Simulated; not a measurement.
**Simulated STM of Ni(100)-(2x1)-Se, hollow site**

Wanted: filled- and empty-state images of Ni(100)-(2x1)-Se, hollow site.

Method: plane-wave DFT, PBE-D3(BJ), built-in PAW, in the first sound run; inputs show where later runs differ.

Most raw output is cut from this account.

**1. Starting point**

The cell holds 9 atoms: 8 Ni and 1 Se. Its edges and angles: a = 4.978 Å, b = 2.489 Å, c = 24.039 Å, α = 90.0°, β = 90.0°, γ = 90.0°. Vacuum lies along c.

**2. Relaxing the slab**

The structure is relaxed first, because levels and dipoles at a surface follow the positions of the outer atoms.

input.yaml

```yaml
crystal:
  lattice:
    - [4.9780317396, 0.0, 0.0]
    - [0.0, 2.4890158698, 0.0]
    - [0.0, 0.0, 24.0390179078]
  atoms:
    - { symbol: Ni, position: [0.25, 0.5, 0.3535918161], spin: 0.7 }
    - { symbol: Ni, position: [0.75, 0.5, 0.3535918161], spin: 0.7 }
    - { symbol: Ni, position: [0.0, 0.0, 0.4268061216], spin: 0.7 }
    - { symbol: Ni, position: [0.5, 0.0, 0.4268061216], spin: 0.7 }
    - { symbol: Ni, position: [0.25, 0.5, 0.500020427], spin: 0.7 }
    - { symbol: Ni, position: [0.75, 0.5, 0.500020427], spin: 0.7 }
    - { symbol: Ni, position: [0.0, 0.0, 0.5732347325], spin: 0.7 }
    - { symbol: Ni, position: [0.5, 0.0, 0.5732347325], spin: 0.7 }
    - { symbol: Se, position: [0.25, 0.5, 0.6464081839] }
magnetization:
  spin_polarized: true
kpoints:
  mp_grid: { grid: [6, 11, 1] }
hamiltonian:
  xc: pbe
  dispersion: d3bj
scf:
  occupations: { method: fermi_dirac, width: 0.1 }
  convergence: { dr2_threshold: 1.0e-08 }
efield:
  axis: 3
  dipole_correction: true
  ramp_position: 0.97
  ramp_width: 0.06
relax:
  f_tol: 0.015
  max_steps: 90
  constraints: [{ sites: [0, 1, 2, 3] }]
output:
  write_potential: true
  write_density: true
  volumetric_format: npy
```

Launch:

```sh
> dft run input.yaml --threads 4 --pin off --max-ram 6144MiB --backend cpu --events-out ev --progress --plain --runs-dir out
```

Elapsed: 4.9 min, on 4 threads of Arm Neoverse V1, shared host; peak memory 1.6 GiB.

Step by step:

```tsv
step	energy less that of the first step (eV)	largest force component (eV/Å)
1	0.0000	0.7520
2	-0.0508	0.4754
3	-0.0810	0.0598
4	-0.0814	0.0046
```

Forces are held to the 4 operations that the run works with; a distortion that breaks them can't arise in this run.

The atoms that moved most (Å):

```tsv
atom	dx	dy	dz	length
Se9	0.000	0.000	-0.202	0.202
Ni7	-0.034	0.000	-0.045	0.056
Ni8	0.034	0.000	-0.045	0.056
Ni5	0.000	0.000	-0.047	0.047
Ni6	0.000	0.000	-0.017	0.017
```

Numbers from this step:

| Item | Value |
| --- | --- |
| energy at zero smearing | -52187.8342 eV |
| total moment | 4.615 μB |
| work function, upper face | 4.260 eV |
| work function, lower face | 4.897 eV |
| dipole along the normal | 0.04367 e·Å |
| step between the vacuum levels | -0.6378 eV |

Site moment by atom:

```tsv
atom	site moment (μB)
Ni1	0.763
Ni2	0.755
Ni3	0.677
Ni4	0.677
Ni5	0.702
Ni6	0.559
Ni7	0.359
Ni8	0.359
Se9	0.021
```

The relaxation took 4 steps and lowered the energy by 0.081 eV; the largest force on the free atoms ends at 0.0046 eV/Å.

The work function of the upper face is 4.26 eV.

**3. Images and spectra**

This step: plane-wave DFT, PBE-D3(BJ), built-in PAW; Tersoff-Hamann images.

In the Tersoff-Hamann model the current follows the density of the states between the Fermi level and the bias, at the tip's place. That density is a faint tail, so the mesh is dense, empty bands are added and converged tightly, and narrow windows give the spectrum.

input.yaml

```yaml
crystal:
  lattice:
    - [4.9780317396, 0.0, 0.0]
    - [0.0, 2.4890158698, 0.0]
    - [0.0, 0.0, 24.0390179078]
  atoms:
    - { symbol: Ni, position: [0.25, 0.5, 0.3535918161], spin: 0.7 }
    - { symbol: Ni, position: [0.75, 0.5, 0.3535918161], spin: 0.7 }
    - { symbol: Ni, position: [0.0, 0.0, 0.4268061216], spin: 0.7 }
    - { symbol: Ni, position: [0.5, 0.0, 0.4268061216], spin: 0.7 }
    - { symbol: Ni, position: [0.25, 0.5, 0.4980824861], spin: 0.7 }
    - { symbol: Ni, position: [0.75, 0.5, 0.4993211649], spin: 0.7 }
    - { symbol: Ni, position: [-0.0067588745, 0.0, 0.5713565569], spin: 0.7 }
    - { symbol: Ni, position: [0.5067588745, 0.0, 0.5713565569], spin: 0.7 }
    - { symbol: Se, position: [0.25, 0.5, 0.6379966402] }
magnetization:
  spin_polarized: true
kpoints:
  mp_grid: { grid: [12, 24, 1] }
hamiltonian:
  xc: pbe
  dispersion: d3bj
scf:
  occupations: { method: fermi_dirac, width: 0.05 }
  convergence: { dr2_threshold: 1.0e-09 }
  n_extra_bands: 20
efield:
  axis: 3
  dipole_correction: true
  ramp_position: 0.97
  ramp_width: 0.06
output:
  band_densities:
    - { e_range: [-0.2, 0] }
    - { e_range: [-0.7, 0] }
    - { e_range: [-1.5, 0] }
    - { e_range: [0, 0.2] }
    - { e_range: [0, 0.7] }
    - { e_range: [0, 1.5] }
    - { e_range: [-2.0, -1.8] }
    - { e_range: [-1.8, -1.6] }
    - { e_range: [-1.6, -1.4] }
    - { e_range: [-1.4, -1.2] }
    - { e_range: [-1.2, -1.0] }
    - { e_range: [-1.0, -0.8] }
    - { e_range: [-0.8, -0.6] }
    - { e_range: [-0.6, -0.4] }
    - { e_range: [-0.4, -0.2] }
    - { e_range: [0.2, 0.4] }
    - { e_range: [0.4, 0.6] }
    - { e_range: [0.6, 0.8] }
    - { e_range: [0.8, 1.0] }
    - { e_range: [1.0, 1.2] }
    - { e_range: [1.2, 1.4] }
    - { e_range: [1.4, 1.6] }
    - { e_range: [1.6, 1.8] }
    - { e_range: [1.8, 2.0] }
  band_residual_tolerance: 0.0001
  dos: { projected: true, e_range: [-5, 4] }
  write_potential: true
  write_density: true
  volumetric_format: npy
```

Wall time 8 min (4 threads); peak memory 4.9 GiB.

Numbers from this step:

| Property | Result |
| --- | --- |
| energy at zero smearing | -52187.8290 eV |
| total moment | 4.772 μB |
| work function, upper face | 4.253 eV |
| work function, lower face | 4.906 eV |
| dipole along the normal | 0.04469 e·Å |
| decay constant at -0.2 V | 1.205 Å⁻¹ |
| decay constant at -0.7 V | 1.228 Å⁻¹ |
| decay constant at -1.5 V | 1.258 Å⁻¹ |
| decay constant at +0.2 V | 1.177 Å⁻¹ |
| decay constant at +0.7 V | 1.163 Å⁻¹ |
| decay constant at +1.5 V | 1.096 Å⁻¹ |
| step between the vacuum levels | -0.6527 eV |

Tip height over the top atom over a1 and a2. Constant current at the density 1.730e-06 e/Å^3, sample bias +0.2 V, tip polarisation 0.4 along the up spin.

Values in Å, 12 rows by 16 columns, each cell a mean:
```
3.99 4.07 4.13 4.17 4.18 4.16 4.13 4.07 3.97 3.87 3.75 3.66 3.62 3.67 3.76 3.88
3.99 4.07 4.13 4.17 4.18 4.16 4.13 4.07 3.97 3.87 3.76 3.66 3.63 3.67 3.77 3.88
4.00 4.08 4.14 4.17 4.18 4.17 4.13 4.07 3.98 3.87 3.76 3.67 3.64 3.68 3.78 3.89
4.00 4.08 4.14 4.17 4.18 4.17 4.13 4.07 3.98 3.88 3.77 3.68 3.64 3.69 3.78 3.89
4.00 4.08 4.14 4.17 4.18 4.17 4.14 4.08 3.99 3.88 3.78 3.69 3.65 3.69 3.79 3.90
4.01 4.08 4.14 4.17 4.18 4.17 4.14 4.08 3.99 3.89 3.78 3.69 3.65 3.69 3.79 3.90
4.01 4.08 4.14 4.17 4.18 4.17 4.14 4.08 3.99 3.89 3.78 3.69 3.65 3.69 3.79 3.90
4.00 4.08 4.14 4.17 4.18 4.17 4.13 4.08 3.98 3.88 3.77 3.68 3.65 3.69 3.78 3.89
4.00 4.08 4.14 4.17 4.18 4.17 4.13 4.07 3.98 3.88 3.77 3.67 3.64 3.68 3.78 3.89
4.00 4.08 4.13 4.17 4.18 4.17 4.13 4.07 3.98 3.87 3.76 3.67 3.63 3.67 3.77 3.88
3.99 4.07 4.13 4.17 4.18 4.16 4.13 4.07 3.97 3.87 3.75 3.66 3.62 3.67 3.76 3.88
3.99 4.07 4.13 4.17 4.18 4.16 4.13 4.07 3.97 3.86 3.75 3.66 3.62 3.66 3.76 3.88
```
Columns: a1 from 0 to 0.944; rows upwards: a2 from 0 to 0.944.

Tip height over the top atom over a1 and a2. Constant current at the density 1.861e-05 e/Å^3, sample bias +1.5 V.

Ten even steps from '_' (3.63 Å) to '@' (4.19 Å):
```
**##%%@@@@@@@@%%##**==::..____..::==
**##%%@@@@@@@@%%##**==::..____..::==
**##%%@@@@@@@@%%##**==::..____..::==
**##%%@@@@@@@@%%##**==::..____..::==
**##%%@@@@@@@@%%##**==--..____..--==
**##%%@@@@@@@@%%##**==--..____..--==
**##%%@@@@@@@@%%##**==--..____..--==
**##%%@@@@@@@@%%##**==--..____..--==
**##%%@@@@@@@@%%##**==--..____..--==
**##%%@@@@@@@@%%##**==--..____..--==
**##%%@@@@@@@@%%##**==--..____..--==
**##%%@@@@@@@@%%##**==--..____..--==
**##%%@@@@@@@@%%##**==--..____..--==
**##%%@@@@@@@@%%##**==::..____..::==
**##%%@@@@@@@@%%##**==::..____..::==
**##%%@@@@@@@@%%##**==::..____..::==
**##%%@@@@@@@@%%##**==::..____..::==
**##%%@@@@@@@@%%##**==::..____..::==
```
Columns: a1 from 0 to 0.944; rows upwards: a2 from 0 to 0.944.

Tip height over the top atom over a1 and a2. Constant current at the density 5.530e-05 e/Å^3, sample bias -0.2 V.

Ten even steps from '_' (1.66 Å) to '@' (2.75 Å):
```
##%%@@@@@@@@@@@@%%##++--..____..--++
##%%@@@@@@@@@@@@%%##++--..____..--++
##%%@@@@@@@@@@@@%%##++==::____::==++
##%%@@@@@@@@@@@@%%##++==::____::==++
##%%@@@@@@@@@@@@%%##**==::____::==**
##%%@@@@@@@@@@@@%%##**==::____::==**
##%%@@@@@@@@@@@@%%##**==::....::==**
##%%@@@@@@@@@@@@%%##**==::....::==**
##%%@@@@@@@@@@@@%%##**==::....::==**
##%%@@@@@@@@@@@@%%##**==::....::==**
##%%@@@@@@@@@@@@%%##**==::....::==**
##%%@@@@@@@@@@@@%%##**==::____::==**
##%%@@@@@@@@@@@@%%##**==::____::==**
##%%@@@@@@@@@@@@%%##++==::____::==++
##%%@@@@@@@@@@@@%%##++==::____::==++
##%%@@@@@@@@@@@@%%##++--..____..--++
##%%@@@@@@@@@@@@%%##++--..____..--++
##%%@@@@@@@@@@@@%%##++--..____..--++
```
Columns: a1 from 0 to 0.944; rows upwards: a2 from 0 to 0.944.

Tip height over the top atom over a1 and a2. Constant current at the density 3.855e-06 e/Å^3, sample bias -0.7 V, tip polarisation 0.4 along the up spin.

Values in Å, 12 rows by 16 columns, each cell a mean:
```
4.00 4.07 4.12 4.15 4.16 4.15 4.12 4.06 3.98 3.89 3.80 3.72 3.69 3.73 3.81 3.90
4.00 4.07 4.12 4.15 4.16 4.15 4.12 4.06 3.98 3.89 3.80 3.72 3.69 3.73 3.81 3.90
4.00 4.07 4.12 4.15 4.16 4.15 4.12 4.06 3.98 3.89 3.80 3.72 3.70 3.73 3.81 3.90
4.00 4.07 4.12 4.15 4.16 4.15 4.12 4.07 3.99 3.90 3.80 3.73 3.70 3.73 3.81 3.91
4.00 4.07 4.12 4.15 4.16 4.15 4.12 4.07 3.99 3.90 3.80 3.73 3.70 3.73 3.81 3.91
4.00 4.07 4.12 4.15 4.16 4.15 4.12 4.07 3.99 3.90 3.81 3.73 3.70 3.74 3.81 3.91
4.00 4.07 4.12 4.15 4.16 4.15 4.12 4.07 3.99 3.90 3.80 3.73 3.70 3.73 3.81 3.91
4.00 4.07 4.12 4.15 4.16 4.15 4.12 4.07 3.99 3.90 3.80 3.73 3.70 3.73 3.81 3.91
4.00 4.07 4.12 4.15 4.16 4.15 4.12 4.07 3.98 3.89 3.80 3.73 3.70 3.73 3.81 3.90
4.00 4.07 4.12 4.15 4.16 4.15 4.12 4.06 3.98 3.89 3.80 3.72 3.69 3.73 3.81 3.90
4.00 4.07 4.12 4.15 4.16 4.15 4.12 4.06 3.98 3.89 3.80 3.72 3.69 3.73 3.81 3.90
4.00 4.07 4.12 4.15 4.16 4.15 4.12 4.06 3.98 3.89 3.80 3.72 3.69 3.73 3.81 3.90
```
Columns: a1 from 0 to 0.944; rows upwards: a2 from 0 to 0.944.

Density over a1 and a2. Constant height 4 Å over the top atom, sample bias +0.2 V, tip polarisation 0.4 along the up spin.

Ten even steps from '0' (0.81 × 1e-6 e/Å³) to '9' (2.74 × 1e-6 e/Å³):
```
467899876421000012
467999976421000012
467999976421000012
467999976421000012
467999976421000012
468999986431000013
468999986431000013
468999986431000013
468999986431000013
468999986431000013
468999986431000013
468999986431000013
467999976421000012
467999976421000012
467999976421000012
467999976421000012
467899876421000012
467899876421000012
```
Columns: a1 from 0 to 0.944; rows upwards: a2 from 0 to 0.944.

Table of local density of states 4 A over the top atom by energy, zero at the Fermi level; values in e/(Å³ eV):

```tsv
energy (eV)	mean over the cell	over Se (atom 9)	over Ni (atom 7)
-1.90	2.4e-6	4.6e-6	2.1e-6
-1.70	1.4e-6	2.6e-6	1.3e-6
-1.50	2.2e-6	4.1e-6	2.0e-6
-1.30	2.7e-6	5.3e-6	2.4e-6
-1.10	2.4e-6	4.5e-6	2.3e-6
-0.90	3.2e-6	5.7e-6	3.0e-6
-0.70	4.5e-6	8.3e-6	4.2e-6
-0.50	4.0e-6	6.1e-6	4.0e-6
-0.30	4.4e-6	6.7e-6	4.4e-6
-0.10	7.2e-6	1.1e-5	7.1e-6
0.10	8.6e-6	1.3e-5	8.3e-6
0.30	1.1e-5	1.8e-5	1.0e-5
0.50	8.3e-6	1.3e-5	7.8e-6
0.70	1.1e-5	1.9e-5	1.1e-5
0.90	1.3e-5	2.0e-5	1.2e-5
1.10	9.8e-6	1.5e-5	9.5e-6
1.30	2.0e-5	3.2e-5	1.9e-5
1.50	2.7e-5	4.1e-5	2.6e-5
1.70	3.7e-5	5.5e-5	3.6e-5
1.90	3.4e-5	4.9e-5	3.3e-5
```

Spin polarisation of the vacuum states at 4 A against energy, zero at the Fermi level:

```tsv
energy (eV)	mean over the cell	over Se (atom 9)	over Ni (atom 7)
-1.90	-0.399	-0.319	-0.462
-1.70	-0.188	-0.194	-0.176
-1.50	-0.0610	-0.0696	-0.0401
-1.30	0.491	0.489	0.515
-1.10	9.1e-4	-0.0343	0.0138
-0.90	-0.222	-0.243	-0.212
-0.70	-0.0544	-0.141	-0.0169
-0.50	0.223	0.133	0.236
-0.30	0.0398	-0.0203	0.0386
-0.10	0.355	0.390	0.340
0.10	0.0173	0.0686	-0.00462
0.30	-0.0579	0.0554	-0.0937
0.50	-0.205	-0.180	-0.214
0.70	-0.0258	-0.0691	0.00519
0.90	-0.117	-0.125	-0.120
1.10	-0.0960	-0.0854	-0.0993
1.30	0.331	0.361	0.333
1.50	0.0900	0.0547	0.0897
1.70	-0.190	-0.174	-0.191
1.90	0.120	0.0942	0.116
```

States from -0.2 to 0 eV. Table of planar mean of the window's density by height over the top atom:

```tsv
height over the top atom (Å)	planar mean of the window's density (e/Å³)
1.50	6.5e-4
1.75	3.5e-4
2.00	1.9e-4
2.25	1.0e-4
2.50	5.5e-5
2.75	3.0e-5
3.00	1.6e-5
3.25	8.9e-6
3.50	4.9e-6
3.75	2.6e-6
4.00	1.4e-6
4.25	7.9e-7
4.50	4.4e-7
4.75	2.4e-7
5.00	1.3e-7
5.25	7.3e-8
5.50	4.1e-8
5.75	2.3e-8
6.00	1.3e-8
6.25	7.2e-9
6.50	4.0e-9
6.75	2.3e-9
7.00	1.3e-9
```

Projected DOS per atom over height of the atomic layer and energy from the Fermi level. Layers: Ni2 Ni2 Ni2 Ni2 Se from below.

Ten even steps from '_' (0.08 states/eV) to '@' (3.97 states/eV), each cell a mean:
```
__________
__________
__________
__________
__________
__________
__________
__________
..........
======::..
**--====__
@@####%%__
@@++++##__
##++**##__
**====**__
++****++__
--======__
::==++--..
::==----..
..----....
__::::..::
____..__..
```
Columns: height of the atomic layer (Å) from 8.5 to 15.3; rows upwards: energy from the Fermi level (eV) from -4.97 to 3.92.

Spin density in the ca plane at fractional y = 0.500, with atoms of Ni and Se within 0.2 Å of it.

Ten even steps from '0' (0.0 e/Å³) to '9' (2.1 e/Å³), each cell a mean:
```
00000000000000000000000000000000000000000000
00000110000000010000000000000000000000000000
00000571000000163000000000000000000000000000
00000571000000163000000000000000000000000000
00000110000000010000000000000000000000000000
00000000000000000000000000000000000000000000
00000000000000000000000000000000000000000000
00000000000000000000000000000000000000000000
00000230000000132000000000000000000000000000
00000791000000395000000000000000000000000000
00000230000000132000000000000000000000000000
00000000000000000000000000000000000000000000
00000000000000000000000000000000000000000000
```
Columns run along c (16.0 Å, from fractional 0.27 to 0.94 of the cell), rows up along a (5.0 Å). Atoms in or near the plane, at fractional coordinates: Ni at (0.35, 0.25), Ni at (0.35, 0.75), Ni at (0.50, 0.25), Ni at (0.50, 0.75), Se at (0.64, 0.25).

Band density in the ca plane at fractional y = 0.500, with atoms of Ni and Se within 0.2 Å of it.

Ten steps, logarithmic in the rise over the least value, from '0' (-0.15 × 1e-1 Å⁻³) to '9' (8.90 × 1e-1 Å⁻³), each cell a mean:
```
22222222222222222222222222222222222222222222
22223453222222354222222222222222222222222222
22235896322223687422222222222222222222222222
22235896322223687422222222222222222222222222
22223553222222354222222222222222222222222222
22222222222222222222222222222222222222222222
22222222222222222222222222222222222222222222
22223332222222343222222233222222222222222222
22235775322223686422222322222222222222222222
22236997322224798422222201222222222222222222
22235775322223676422222322222222222222222222
22223332222222333222222233222222222222222222
22222222222222222222222222222222222222222222
```
Columns run along c (16.0 Å, from fractional 0.27 to 0.94 of the cell), rows up along a (5.0 Å). Atoms in or near the plane, at fractional coordinates: Ni at (0.35, 0.25), Ni at (0.35, 0.75), Ni at (0.50, 0.25), Ni at (0.50, 0.75), Se at (0.64, 0.25).

(Continued in part 2 of 2.)

[Logs are printed without paths, hosts, clocks, repeated set-up lines and the standing remarks that a program may print on its own settings, such as how far it seeks lower states.]

[Hosts, paths, dates, database ids (printed as entryN), source tags and the programs' standing remarks are cut or masked in the printed files.]
